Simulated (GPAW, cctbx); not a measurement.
# How far are the atoms of CrIr3 from free atoms?

Question: by how much does bonding change the X-ray structure factors of CrIr3, how firmly does DFT give the change, and what does a routine refinement make of it?

The structure was built from the Cu3Au structure type, with a starting volume within about 10 % of a database entry's, and then relaxed; it need not be the stable form. All numbers below are calculated.

### 1. Relax the structure

The density hangs on the geometry, so cell and atoms are relaxed first, with the symmetry held. The cutoff is set higher than for the density because stress converges slowly with plane waves.

Settings: GPAW 26.7.0, PBE, 570 eV, 5×5×5 k-points, Fermi–Dirac width 0.1 eV, spin-polarised, BFGS to 0.03 eV/Å.

```text
cell
1.0
     3.695201140    0.000000000    0.000000000
     0.000000000    3.695201140    0.000000000
     0.000000000    0.000000000    3.695201140
Cr Ir
1 3
Direct
0.000000000 0.000000000 0.000000000
0.000000000 0.500000000 0.500000000
0.500000000 0.000000000 0.500000000
0.500000000 0.500000000 0.000000000
```

```console
$ OMP_NUM_THREADS=1 mpirun -n 4 gpaw python run.py > gpaw.log
```

```text
BFGS:    0      -38.015666        3.017324
BFGS:    1      -38.335893        1.911196
BFGS:    2      -38.574810        0.229125
BFGS:    3      -38.579251        0.020731
cell  3.8151 3.8151 3.8151  90.00 90.00 90.00
volume 55.529 A^3, largest force 0.000 eV/A, largest stress 0.24 GPa
```

After 3 steps the volume has changed by +10.1 % and the energy by -0.564 eV; the largest stress left is 0.24 GPa. It took 75 s on 4 cores of Arm Neoverse N1 (shared host), peak memory 0.85 GiB.

Relaxed structure: Pm-3m (no. 221), a = 3.8151 Å, b = 3.8151 Å, c = 3.8151 Å, α = 90.00°, β = 90.00°, γ = 90.00°.

```
atom  mult.  x    y    z
 Ir1      3  0  1/2  1/2
 Cr1      1  0    0    0
```

### 2. Density and charge transfer

X-rays see the whole electron density, so the PAW density is rebuilt with its core regions. Subtracting spherical free atoms from the same code cancels the cores and leaves the deformation density Δρ, the part due to bonding.

Settings: PBE, 450 eV, 6×6×6 k-points, Fermi–Dirac width 0.1 eV, spin-polarised; primitive cell of 4 atoms.

```console
$ OMP_NUM_THREADS=1 mpirun -n 4 gpaw python run.py > gpaw.log
```

```text
|iter:   1|       0s |  -39.664747 | +0.21 |       |  +2.9829|
|iter:   2|       1s |  -38.572950 | -1.62 | -0.95 |  +2.9135|
|iter:   3|       3s |  -38.432106 | -2.66 | -1.17 |  +2.8121|
...
|iter:  13|      16s |  -38.383001c| -6.63 | -3.71 |  +1.2712|
|iter:  14|      17s |  -38.382983c| -7.29 | -4.15c|  +1.2728|
|iter:  15|      18s |  -38.382981c| -7.69c| -4.79c|  +1.2729|
```

```text
grid (40, 40, 40)  electrons 255.000  moved by bonding 1.004 e
deformation density beyond 0.5 A of the nuclei: max 0.224, min -0.224 e/A^3
atom        x       y       z   Voronoi charge  moment
Ir1    0.0000  0.5000  0.5000     -0.051      -0.19
Ir2    0.5000  0.0000  0.5000     -0.051      -0.19
Ir3    0.5000  0.5000  0.0000     -0.051      -0.19
Cr4    0.0000  0.0000  0.0000      0.152       1.73
mean inner potential of superposed free atoms 35.826 V
total magnetic moment 1.273 muB
```

Deformation density in a plane through the shortest contact of the Ir atom at the origin, in 0.01 e/Å³ (clipped at ±99); x from -1.6 to 4.3 Å, y from 2.4 down to -2.4 Å:

```text
  1   3  -4   3   .  20  -1   2   2  -1  20   .   3  -4   3   1
  1   2  -1  -1 -12   2  -1   0   0  -1   2 -12  -1  -1   2   1
  1   1   1   1   1   1   0  -1  -1   0   1   1   1   1   1   1
  1   1   2   3   3   2   0  -1  -1   0   2   3   3   2   1   1
  1   2   0  -2  -8  -1  -1   0   0  -1  -1  -8  -2   0   2   1
  1   3  -2   6   .  22   0   1   1   0  22   .   6  -2   3   1
  1   3  -8   .   .   . -10   2   2 -10   .   .   .  -8   3   1
  1   2  -1  21   .   6  -2   2   2  -2   6   .  21  -1   2   1
  0   0  -1  -1  -8  -3  -1   2   2  -1  -3  -8  -1  -1   0   0
 -1  -1   0   2   3   3   2   1   1   2   3   3   2   0  -1  -1
 -1  -1   0   1   1   1   1   1   1   1   1   1   1   0  -1  -1
  0   1  -1   3 -11  -2  -1   2   2  -1  -2 -11   3  -1   1   0
  1   3  -2  19   .   4  -4   2   2  -4   4   .  19  -2   3   1
```

Atoms in or within 0.15 Å of the plane: Ir (0.0, 0.0), Ir (2.7, 0.0) Å. Dots mark points within about 0.45 Å of a nucleus; large values next to them are atomic features.

Ir gains most (-0.05 e) and Cr loses most (+0.15 e), as electronegativity suggests. Along the shortest contact from the Ir atom at the map's origin, Ir–Ir at 2.70 Å, Δρ is +0.04 e/Å³ at the midpoint: little piles up between the atoms. At the midpoints of other shortest contacts it is +0.05 (Ir–Cr, 2.70 Å) e/Å³. Point values carry grid noise of about 0.01 e/Å³. The cell's moment is 1.27 μB; the largest inside an atomic sphere is 1.73 μB. The run needed 15 iterations, 30 s.

### 3. From the density to structure factors

The Fourier components of Δρ, added to those of the free atoms, give the static X-ray structure factors; the Mott–Bethe relation turns them into the Fourier components V of the potential that fast electrons feel.

```text
static structure factors of the conventional cell: F in electrons, V (Mott-Bethe) in volts
   h  k  l      d  |F| table  |F| free   |F| DFT   change   |V| free  |V| DFT  change %
   0  1  0  3.8151    49.883    49.959    50.088    0.130     3.654    3.498     -4.3
   0  1  1  2.6977    47.559    47.617    47.840    0.224     3.234    3.100     -4.2
   1  1  1  2.2026   206.672   206.334   205.818   -0.516    19.489   19.696      1.1
   0  2  0  1.9075   197.615   197.317   196.811   -0.506    17.325   17.477      0.9
   0  2  1  1.7062    43.083    43.058    43.207    0.149     2.389    2.353     -1.5
   1  2  1  1.5575    41.993    41.955    42.030    0.075     2.212    2.197     -0.7
   0  2  2  1.3488   172.197   172.080   172.037   -0.043    12.453   12.459      0.1
   1  2  2  1.2717    39.295    39.241    39.254    0.013     1.837    1.835     -0.1
   0  3  0  1.2717    39.295    39.241    39.252    0.011     1.837    1.835     -0.1
   0  3  1  1.2064    38.527    38.471    38.540    0.070     1.746    1.737     -0.5
   1  3  1  1.1503   159.192   159.124   159.207    0.083    10.472   10.463     -0.1
   2  2  2  1.1013   155.541   155.481   155.486    0.004     9.964    9.963     -0.0
   0  3  2  1.0581    36.482    36.420    36.443    0.023     1.532    1.530     -0.1
   1  3  2  1.0196    35.869    35.805    35.846    0.042     1.476    1.472     -0.2
```

The largest X-ray change is -0.52 e on 111, 0.3 % of |F|. For electrons V goes as (Z − F)/g², so a change of F counts against Z − F, which is small at low angle and wherever the atoms' terms cancel: |V| of 010 moves by -4.3 % (3.65 to 3.50 V) against +0.3 % in |F|. The tabulated Hartree–Fock atoms differ from the free DFT atoms by up to 0.34 e, so the choice of reference atom matters too.

### 4. Convergence

Cutoff and k-mesh: one is changed at a time, to find what the result needs.

| run | ΔF 111 (e) | ΔF 020 (e) | ΔF 011 (e) | q(Ir) (e) | moved (e) | time |
| --- | --- | --- | --- | --- | --- | --- |
| 450 eV 6×6×6 | -0.516 | -0.506 | +0.224 | -0.051 | 1.004 | 30 s |
| 250 eV 6×6×6 | -0.538 | -0.518 | +0.218 | -0.052 | 1.047 | 18 s |
| 350 eV 6×6×6 | -0.518 | -0.507 | +0.225 | -0.051 | 0.977 | 30 s |
| 750 eV 6×6×6 | -0.516 | -0.506 | +0.223 | -0.050 | 0.963 | 55 s |
| 450 eV 2×2×2 | -0.512 | -0.462 | +0.238 | -0.065 | 0.917 | 15 s |
| 450 eV 3×3×3 | -0.518 | -0.489 | +0.229 | -0.053 | 1.011 | 16 s |
| 450 eV 1×1×1 (unsound) | -0.099 | -0.247 | +0.220 | -0.034 | 1.038 | 14 s |

Within 0.01 e of the base on all three: 350 eV 6×6×6 and 750 eV 6×6×6. The largest error, 0.044 e, comes with 450 eV 2×2×2. The run marked unsound (k-mesh far too coarse) misses ΔF(111) by 0.417 e. Times are from shared hosts.

### 5. What a spherical-atom refinement makes of it

Routine crystallography fits spherical atoms. To see the bias, intensities are simulated from tabulated atoms plus the DFT change ΔF, so that bonding alone can misfit (1862 reflections of the full sphere, merged to the counts below, to 0.5 Å, 1.5 % proportional noise plus counting noise, assumed isotropic U as listed, Δρ smeared by the mean U) and refined with cctbx over different ranges.

| range | data | R1 | GooF | U Ir1 (true 0.0036) | U Cr1 (true 0.0055) | largest shift (Å) | Δρ max, min (e/Å³) |
| --- | --- | --- | --- | --- | --- | --- | --- |
| all data | 72 | 0.0027 | 1.03 | 0.0036 | 0.0056 | 0.0000 | 0.44, -0.37 |
| low resolution, d > 0.84 | 21 | 0.0025 | 0.95 | 0.0038 | 0.0057 | 0.0000 | 0.18, -0.27 |
| high order, d < 0.75 | 46 | 0.0025 | 0.98 | 0.0036 | 0.0056 | 0.0000 | 0.42, -0.33 |
| occupancies free, d > 0.7 | 32 | 0.0027 | 1.02 | 0.0036 | 0.0052 | 0.0000 | 0.33, -0.30 |

With all data GooF is 1.03, so at this noise the bonding hardly shows; the top residual peak, near noise level, lies 1.56 Å from Ir and 1.56 Å from Ir, between them. No U is off by more than 3 s.u. at low resolution. Symmetry fixes every coordinate, so the shifts are zero by construction. With Ir1 held at 1 and the scale free, the other occupancies refine to Cr1 0.988(0.006), within three s.u. of full.

### 6. Answer

Bonding moves 1.00 e in the primitive cell of CrIr3 and changes the structure factors of the conventional cell in the table above by at most 0.52 e (111, 0.3 %), and among reflections above 2 % of the strongest by up to 0.5 % (011). The shortest bond, Ir–Ir, has Δρ = +0.04 e/Å³ at its midpoint. Within 0.01 e of the base on all three: 350 eV 6×6×6 and 750 eV 6×6×6. The largest error, 0.044 e, comes with 450 eV 2×2×2. With all data GooF is 1.03, so at this noise the bonding hardly shows. Limits: static density, frozen cores, no spin–orbit coupling; a ferromagnetic start is the only order tried, and the real ground state may be antiferromagnetic or insulating.

[Outputs are excerpts: Python notices, other lines and further rows are left out; steps that failed or that the build refused (PBEsol, TPSS) are not shown.]

[Logs are printed without paths, hosts, clocks, repeated set-up lines and the standing remarks that a program may print on its own settings, such as how far it seeks lower states.]
